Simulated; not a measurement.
# Quasiparticle gap of GaN (honeycomb bilayer)

Aim: the quasiparticle gap of GaN (honeycomb bilayer), starting from PBE.

Method: PBE, then G0W0 on it, plane waves, PAW.

### 1. The starting structure

The cell holds 4 atoms: 2 Ga and 2 N. Its edges and angles: a = 3.204 Å, b = 3.204 Å, c = 31.100 Å, α = 90.0°, β = 90.0°, γ = 120.0°. Regions: layer 1 (GaN-hc), 2 atoms (1 Ga and 1 N); layer 2 (GaN-hc), 2 atoms (1 Ga and 1 N). Vacuum lies along c.

As a file:

```cif
data_structure
_symmetry_space_group_name_H-M 'P 1'
_symmetry_Int_Tables_number 1
_cell_length_a 3.2040
_cell_length_b 3.2040
_cell_length_c 31.1000
_cell_angle_alpha 90.000
_cell_angle_beta 90.000
_cell_angle_gamma 120.000
_cell_volume 276.49
loop_
_atom_site_label
_atom_site_type_symbol
_atom_site_fract_x
_atom_site_fract_y
_atom_site_fract_z
_atom_site_occupancy
Ga1 Ga 0.33333 0.66667 0.43677 1
N2 N 0.66667 0.33333 0.43644 1
Ga3 Ga 0.33333 0.66667 0.56323 1
N4 N 0.66667 0.33333 0.56356 1
```

The structure was relaxed with PBE-D3(BJ). The runs that relaxed it are not among those shown. The Coulomb interaction is cut off across the vacuum.

### 2. Bands along the symmetry lines

Levels along a band path, at the cheap level, show where the edges lie and whether the meshes to come will hold them.

This step: DFT, PBE, plane waves, PAW; PAW set soft_1.

Contents of input.yaml:

```yaml
crystal:
  lattice:
    - [3.2040127423, 0.0, 0.0]
    - [-1.6020063712, 2.7747564289, 0.0]
    - [0.0, 0.0, 31.1]
  atoms:
    - { symbol: Ga, position: [0.3333333333, 0.6666666667, 0.4367666773] }
    - { symbol: "N", position: [0.6666666667, 0.3333333333, 0.4364445185] }
    - { symbol: Ga, position: [0.3333333333, 0.6666666667, 0.5632333227] }
    - { symbol: "N", position: [0.6666666667, 0.3333333333, 0.5635554815] }
  periodic: [true, true, false]
kpoints:
  mp_grid: { grid: [9, 9, 1] }
  band_path:
    path:
      - [0, 0, 0]
      - [0.5, 0, 0]
      - [0.3333333333333, 0.3333333333333, 0]
      - [0, 0, 0]
    npoints: 10
hamiltonian:
  xc: pbe
  pseudopotentials: { kind: paw, paw: { folder: soft_1 } }
scf:
  occupations: { method: fermi_dirac, width: 0.02 }
  n_extra_bands: 5
output:
  eigenvalues: true
  write_density: true
  write_potential: true
  elf: true
  volumetric_format: npy
```

The run is started by

```console
$ dft run input.yaml --threads 4 --pin off --max-ram 17510MiB --backend cpu --events-out ev --progress --plain --runs-dir out
```

Numbers of over 12 decimals in the logs are rounded to 6 here.

Output:

```text
scf.n_extra_bands = 5 over 18 filled bands (N_el = 36.0): the run solves 23 bands
Engine: dft, aarch64-unknown-linux-gnu
Pseudopotentials: kind: paw
Pseudopotential: Ga, paw, valence charge 13, recommended cutoff 420 eV (normal), soft_1/Ga.paw
Pseudopotential: N, paw, valence charge 5, recommended cutoff 420 eV (normal), soft_1/N.paw
Functional definition: PBE
  parameter kappa = 0.804
  parameter beta = 0.066725
  exchange = pbe_x(kappa = kappa, mu = beta*pi^2/3)
  correlation = pbe_c(beta = beta)
Crystal: 4 atoms, lattice volume = 276.490 Å³
Basis set: ecut = 420 eV, 5455 PW (Γ)
Bands: 23, of which v1, the nominal top of the filled ones, is band 18 counted from 1 (17 counted from 0)
Symmetry: 12 space group operations
Space group: P-6m2 (ITA 187), of the structure as read, at distance tolerance 6.5e-5 Å
k-points: 12 of 81 (time reversal used)
Non-local potential: Ga, projectors of the file, l = 0: 2, l = 1: 2, l = 2: 3, l = 3: 1
Non-local potential: N, projectors of the file, l = 0: 2, l = 1: 2, l = 2: 1
PAW form: soft (Blöchl's): semilocal exchange-correlation on the pseudo side does not see the compensation charge
PAW one-centre angular grid: Ga, 590 points (default); XC on 64 Gauss nodes
PAW one-centre angular grid: N, 110 points (default); XC on 64 Gauss nodes
Initial density: superposition of atomic densities (neutral atoms: chi_scale 0, normalization atom)
Initial wavefunctions: pseudopotential atomic-orbital guess
Functional: x = pbe(κ = 0.804, μ = 0.219515), c = pbe(β = 0.066725)
SCF iter   1: F=—  HF=-8339.878830 eV  |F-HF|=—  |Δ(HF+E_count)|=         —  Δρ=7.50e-2  dr2=1.99e1  ethr=3.10e-3  ⟨swp⟩=10.5  Hψ=1822  notcnv=0
preconditioner: auto → Resta (q_TF=auto, 1.942 Å⁻¹)  ε∞=1.7  [insulator: Δε(μ)=3.837 eV  Ē_g=15.718 eV  σ=0.020 eV  W_gap=1.00  n_scr=18 (ndim 8)  ℏωp=13.4 eV  f_vac=0.725  D(μ)=0.00/eV (n_scr^D=0)  ε∞_Penn≈1.7  vacuum switching on, ρ_ref=1.8e-2 e/Å³]
SCF iter   2: F=—  HF=-8335.142549 eV  |F-HF|=—  |Δ(HF+E_count)|=    4.74e0  Δρ=4.01e-2  dr2=2.95e0  ethr=3.10e-3  ⟨swp⟩=4.4  Hψ=797  notcnv=0  defer=12
SCF iter   3: F=—  HF=-8334.427117 eV  |F-HF|=—  |Δ(HF+E_count)|=   7.15e-1  Δρ=1.16e-2  dr2=2.38e-1  ethr=3.10e-3  ⟨swp⟩=3.3  Hψ=704  notcnv=0  defer=11
SCF iter   4: F=—  HF=-8334.420711 eV  |F-HF|=—  |Δ(HF+E_count)|=   6.41e-3  Δρ=3.96e-3  dr2=2.46e-2  ethr=6.62e-4  ⟨swp⟩=3.3  Hψ=606  notcnv=0  defer=12
SCF iter   5: F=—  HF=-8334.398407 eV  |F-HF|=—  |Δ(HF+E_count)|=   2.23e-2  Δρ=1.00e-3  dr2=2.27e-3  ethr=6.84e-5  ⟨swp⟩=3.1  Hψ=707  notcnv=0  defer=12
SCF iter   6: F=—  HF=-8334.397845 eV  |F-HF|=—  |Δ(HF+E_count)|=   5.62e-4  Δρ=2.00e-4  dr2=1.30e-4  ethr=6.30e-6  ⟨swp⟩=2.7  Hψ=467  notcnv=0  defer=12
SCF iter   7: F=—  HF=-8334.397915 eV  |F-HF|=—  |Δ(HF+E_count)|=   7.03e-5  Δρ=6.82e-5  dr2=2.47e-5  ethr=3.62e-7  ⟨swp⟩=2.4  Hψ=496  notcnv=0  defer=12
SCF iter   8: F=—  HF=-8334.397914 eV  |F-HF|=—  |Δ(HF+E_count)|=   1.20e-6  Δρ=4.30e-5  dr2=7.23e-6  ethr=6.87e-8  ⟨swp⟩=2.8  Hψ=442  notcnv=0  defer=12
SCF iter   9: F=—  HF=-8334.397913 eV  |F-HF|=—  |Δ(HF+E_count)|=   5.28e-7  Δρ=1.45e-5  dr2=4.03e-7  ethr=2.01e-8  ⟨swp⟩=2.9  Hψ=526  notcnv=0  defer=12
SCF iter  10: F=-8334.397913 eV  HF=-8334.397913 eV  |F-HF|=2.50e-8  |Δ(HF+E_count)|=   1.07e-7  Δρ=3.88e-6  dr2=2.94e-8  ethr=2.78e-10  ⟨swp⟩=13.8  Hψ=1483  notcnv=0
SCF 1 converged in 10 iterations: F = -8334.397913 eV  dr2 = 2.94e-8
  greatest PAW one-centre occupation: 0.996 electrons in one spin orbital (limit 2), on the Ga atom at site 0 (counted from 0), in its partial waves of l = 2
NSCF: frozen V_eff on 31 k-points
WARN: The output density's exchange-correlation potential varies sharply where the density is thin. Do not read a vacuum level from v_tot or v_xc, or from such a field of the output density. On a cell that repeats whose density bears no net charge and no dipole along the vacuum's axis use v_es (v_loc + v_h of the components); under efield.dipole_correction with no amplitude use v_es + v_field, which holds any externa [...]
SCF converged after 10 iterations
Free energy (F): -8334.397913 eV
Harris-Foulkes:  -8334.397913 eV  (|F-HF|=2.50e-8)
Internal energy: -8334.397913 eV  (E = F + TS)
E sigma→0 (E₀):  -8334.397913 eV
Fermi energy:    -4.322465 eV
--- Per-component energies (eV) ---
  E_band       = -539.989197
  E_kinetic    = 477.119454
  E_local      = -76065.706297  (includes V_loc(G=0)·N_el)
  E_nonlocal   = -111.916001
  E_hartree    = 38141.727673
  E_xc         = -242.671349
  E_vxc        = -258.810076  (∫ρ·V_xc dr)
  E_paw        = -4244.624367  (= ΣΔE_a)
  E_vpaw       = -864.119732  (= ΣTr[D̂ρ^β])
  E_aug_tail   = 0.001306  (compensation charges beyond the density's cutoff)
  E_ewald      = 33711.671669
  E_smearing   = -0.000000  (= −TS)
  E_closure    = -0.000000  (closes the sum)
  Σ components = -8334.397913   (vs F -8334.397913, Δ=0.00e0)
--- Band table (eV; the first three rows and the last of 12) ---
  k-point 0: bands = [... 14 lower, -5.6220, -5.6220, -5.6045, -5.6045, -3.4807, -2.5374, -0.4076 (-0.4137°), -0.2578, ... 1 higher]
  k-point 1: bands = [... 14 lower, -6.6578, -6.5648, -5.8702, -5.8501, -2.7355, -1.8432, -0.2387 (-0.2425°), 0.0348, ... 1 higher]
  k-point 2: bands = [... 14 lower, -7.5174, -6.8343, -6.4442, -6.4193, -1.7049, -0.8647 (-0.8647°), -0.0368 (-0.0370°), 0.7736, ... 1 higher]
  k-point 11: bands = [... 14 lower, -9.6354, -9.5603, -5.4816, -5.1781, -1.0410, 0.4552, 1.8593, 2.7250, ... 1 higher]
  ° read free of the cell's end (the report's vacuum.weakly_bound_levels)
```

Elapsed: 8.3 s, on 4 threads of Arm Neoverse N1, shared host; peak memory 0.52 GiB; 31 s of CPU time.

Numbers from this step:

- filled bands: 18
- gap: 1.697 eV
- valence top at: K
- conduction bottom at: Γ
- least direct gap: 2.124 eV
- cell height: 31.1 Å
- thickness between outer atoms: 3.953 Å
- ionisation potential (top face): 5.178 eV
- electron affinity (top face): 3.481 eV

The gap is indirect, with the least direct gap 0.43 eV higher.

Electronic bands along the path, in eV, zero at the top of the highest nominally filled band:

```tsv
point	band 15	band 16	band 17	band 18	band 19	band 20	band 21	band 22
Γ	-0.44	-0.44	-0.43	-0.43	1.70	2.64	4.77	4.92
halfway	-2.16	-1.49	-1.42	-1.40	3.70	4.52	5.12	6.13
M	-2.25	-2.22	-0.69	-0.30	3.84	4.90	5.18	5.68
halfway	-3.35	-3.29	-0.53	-0.17	4.00	5.47	6.05	6.84
K	-4.46	-4.38	-0.30	0.00	4.14	5.63	7.04	7.90
halfway	-2.10	-2.06	-1.87	-1.24	4.22	4.98	5.11	6.65
Γ	-0.44	-0.44	-0.43	-0.43	1.70	2.64	4.77	4.92
```

Electrostatic potential energy in the ca plane at fractional y = 0.333, with atoms of N within 0.2 Å of it. With pseudopotentials it is smooth inside the atoms' cores, unlike the true potential.

Ten even steps from '0' (-38 eV) to '9' (1 eV), each cell a mean:
```
99999999999999999999976789999998767999999999
99999999999999999999820179999997102899999999
99999999999999999999700069999995000799999999
99999999999999999999830279999997203899999999
99999999999999999999976789999998767999999999
99999999999999999999876789999998767899999999
99999999999999999999866678999987666899999999
99999999999999999999876789999998767899999999
```
Columns run along c (16.0 Å, from fractional 0.18 to 0.69 of the cell; values clipped at the 3rd and 97th percentile), rows up along a (3.2 Å). Atoms in or near the plane, at fractional coordinates: N at (0.44, 0.67), N at (0.56, 0.67).

Valence density in the ca plane at fractional y = 0.333, with atoms of N within 0.2 Å of it. It is the smooth field of the valence electrons, not physical close to the nuclei.

Ten steps, logarithmic in the rise over the least value, from '0' (0.0 e/Å³) to '9' (3.4 e/Å³), each cell a mean:
```
00000000000000000013567653111135676431000000
00000000000000000013689964211246998631000000
00000000000000000024799974211247999642000000
00000000000000000013689864211246898631000000
00000000000000000013467653111135676421000000
00000000000000000012355542100124554321000000
00000000000000000012345532100123554321000000
00000000000000000012355542100124555321000000
```
Columns run along c (16.0 Å, from fractional 0.18 to 0.69 of the cell), rows up along a (3.2 Å). Atoms in or near the plane, at fractional coordinates: N at (0.44, 0.67), N at (0.56, 0.67).

### 3. G0W0 on the 6×6×1 mesh

Now the one-shot GW correction: screening in the RPA, then the self-energy of the levels asked for. This step takes PAW set soft_1 files.

This step: G0W0 on PBE, plane waves, PAW; PAW set soft_1.

input.yaml, the sections that differ from step 2:

```yaml
kpoints:
  mp_grid: { grid: [6, 6, 1] }
scf:
  occupations: { method: fixed }
  convergence: { dr2_threshold: 1.0e-10 }
gw:
  n_empty_bands: 407
  ecut_chi: 75.0
  qp_bands: [v2, c2]
  qp_kpoints: band_edges
  screening: { model: contour_deformation }
# crystal, hamiltonian: as in step 2
# output: removed
```

Output:

```text
[...]
Crystal: 4 atoms, lattice volume = 276.490 Å³
Basis set: ecut = 420 eV, 5455 PW (Γ)
Bands: 22, of which v1, the nominal top of the filled ones, is band 18 counted from 1 (17 counted from 0)
Symmetry: 12 space group operations
[...]
k-points: 7 of 36 (time reversal used)
[...]
SCF iter   1: F=—  HF=-8339.877114 eV  |F-HF|=—  |Δ(HF+E_count)|=         —  Δρ=7.51e-2  dr2=2.00e1  ethr=3.10e-3  ⟨swp⟩=6.3  Hψ=768  notcnv=0  defer=11
[...]
SCF iter  12: F=-8334.390245 eV  HF=-8334.390245 eV  |F-HF|=1.36e-10  |Δ(HF+E_count)|=  2.00e-11  Δρ=5.61e-8  dr2=6.94e-12  ethr=1.00e-12  ⟨swp⟩=2.3  Hψ=318  notcnv=0
SCF 1 converged in 12 iterations: F = -8334.390245 eV  dr2 = 6.94e-12
[...]
NSCF: frozen V_eff on 7 k-points
G₀W₀ screening: q 1/7
[... further progress lines ...]
SCF converged after 12 iterations
Free energy (F): -8334.390245 eV
[...]
Internal energy: -8334.390245 eV  (E = F + TS)
E sigma→0 (E₀):  -8334.390245 eV
Fermi energy:    -5.172890 eV
[...]
--- Band table (eV; the first three rows and the last of 7) ---
  k-point 0: bands = [... 14 lower, -5.6155, -5.6155, -5.5980, -5.5980, -3.4771, -2.5335, -0.4060, -0.2565]
  k-point 1: bands = [... 14 lower, -7.4490, -7.1008, -6.1302, -6.1077, -2.1996, -1.3243 (-1.3243°), -0.0964, 0.3772]
  k-point 2: bands = [... 14 lower, -7.0218, -6.9930, -6.7063, -6.1335, -0.9874, -0.2862, -0.2076, 1.0428]
  k-point 6: bands = [... 14 lower, -9.6299, -9.5548, -5.4766, -5.1729, -1.0389, 0.4573, 1.8637, 2.7280]
  ° read free of the cell's end (the report's vacuum.weakly_bound_levels)
--- G₀W₀: contour deformation, 6 samples at zero and on the imaginary axis and 2 off it, 36 q-points, 407 empty bands' worth ---
  eigenvalues of the whole cell's RPA ε∞ on this k-mesh (on a slab, of 1 + 4πα/V) = 1.1562, 2.2617, 2.2617; static W/v taken at q = 0 is 0.602160
  gw.qp_kpoints: band_edges: 6 of 7 stored k-points solved, in 1 pass; an edge of the gap read off the rows below is read off those points alone
    valence top: of the k-points left out ik 4 came nearest to being solved in a further pass, in band 18 (counted from 1, as in the quasiparticle table): it holds the edge there only if its correction is more favourable than any solved in that band by at least 1.243 eV; those differ by 0.147 eV
    conduction bottom: of the k-points left out ik 4 came nearest to being solved in a further pass, in band 19 (counted from 1, as in the quasiparticle table): it holds the edge there only if its correction is more favourable than any solved in that band by at least 2.321 eV; those differ by 0.259 eV
    ik  band        ε_KS         Σx   Σc(E_QP)       V_xc       Z   E_QP_lin       E_QP  E_QP is
     0    17     -5.5980   -24.5358     3.0757   -20.7059  0.7461    -6.3686    -6.3521  root
     0    18     -5.5980   -24.5358     3.0757   -20.7059  0.7461    -6.3686    -6.3521  root
     0    19     -3.4771    -9.1326    -2.9399   -12.8776  0.7925    -2.6552    -2.6719  root
     0    20     -2.5335    -9.6084    -3.2463   -13.8936  0.7852    -1.4631    -1.4946  root
     1    17     -6.1302   -23.7869     3.1621   -19.8377  0.7423    -6.9364    -6.9173  root
     1    18     -6.1077   -23.8334     3.1660   -19.8853  0.7424    -6.9086    -6.8899  root
     1    19     -2.1996    -9.0704    -2.9094   -12.7958  0.7849    -1.3654    -1.3837  root
     1    20     -1.3243    -8.5771    -3.0480   -12.6081  0.7837    -0.3095    -0.3413  root
     2    17     -6.7063   -18.6246     3.3026   -14.3654  0.7166    -7.7038    -7.6629  root
     2    18     -6.1335   -19.7164     3.2748   -15.5997  0.7219    -7.0011    -6.9755  root
     2    19     -0.9874    -8.4548    -3.4596   -12.7754  0.7734    -0.1036    -0.1264  root
     2    20     -0.2862    -6.4790    -3.2648   -10.5843  0.7821     0.5767     0.5543  root
     3    17     -5.8661   -20.1246     3.2708   -16.0122  0.7228    -6.7335    -6.7076  root
     3    18     -5.4763   -20.8101     3.2345   -16.8307  0.7253    -6.2393    -6.2211  root
     3    19     -1.3342    -5.8221    -3.3715    -9.7955  0.7895    -0.7227    -0.7323  root
     3    20     -0.2774    -8.6872    -3.7561   -13.4136  0.7815     0.7225     0.6928  root
     5    17     -5.9281   -19.8742     3.2327   -15.7857  0.7233    -6.8113    -6.7840  root
     5    18     -5.5125   -20.6822     3.2179   -16.7101  0.7255    -6.2852    -6.2667  root
     5    19     -1.0035    -6.2560    -3.4288   -10.3662  0.7813    -0.3089    -0.3222  root
     5    20      0.3290    -6.1145    -3.6052   -10.5603  0.7720     1.1891     1.1696  root
     6    17     -5.4766   -20.8843     3.2569   -16.8535  0.7243    -6.2709    -6.2505  root
     6    18     -5.1729   -21.3137     3.2077   -17.4112  0.7263    -5.8827    -5.8677  root
     6    19     -1.0389    -5.3905    -3.6178    -9.6466  0.7852    -0.3890    -0.4007  root
     6    20      0.4573    -5.7576    -3.8802   -10.4577  0.7644     1.2853     1.2773  root
```

It took 4.9 min on 4 threads; peak memory 3.6 GiB; 19 min of CPU time.

This step gave:

* bands summed: 425
* plane waves in the screening matrix: 391
* q-points in the mesh: 36
* G0W0 gap on the mesh: 3.196 eV
* k of the valence top: 0.3333, 0.3333, 0
* k of the conduction bottom: 0, 0, 0
* starting gap on the mesh: 1.696 eV
* Z at the valence top: 0.7263
* Z at the conduction bottom: 0.7925
* least direct G0W0 gap on the computed points: 3.680 eV

The gap on the mesh goes from 1.70 eV to 3.20 eV, a correction of +1.50 eV. Between the two edge states, bare exchange in place of the xc potential would open the gap by 7.65 eV, and correlation takes back 6.15 eV.

[end of part 1 of 2]

[Paths, hosts, dates, memory and timing lines, banners, echoed tables and standing remarks are left out of the program output.]

[Logs are printed without paths, hosts, clocks, repeated set-up lines and the standing remarks that a program may print on its own settings, such as how far it seeks lower states.]

[Runs of the session that timed out or met a known fault of the program may be left out.]

[Cells called generated may have been cut or substituted from an entry of the Crystallography Open Database or the Materials Project.]

[Hosts, paths, dates, database ids (printed as entryN), source tags and the programs' standing remarks are cut or masked in the printed files.]
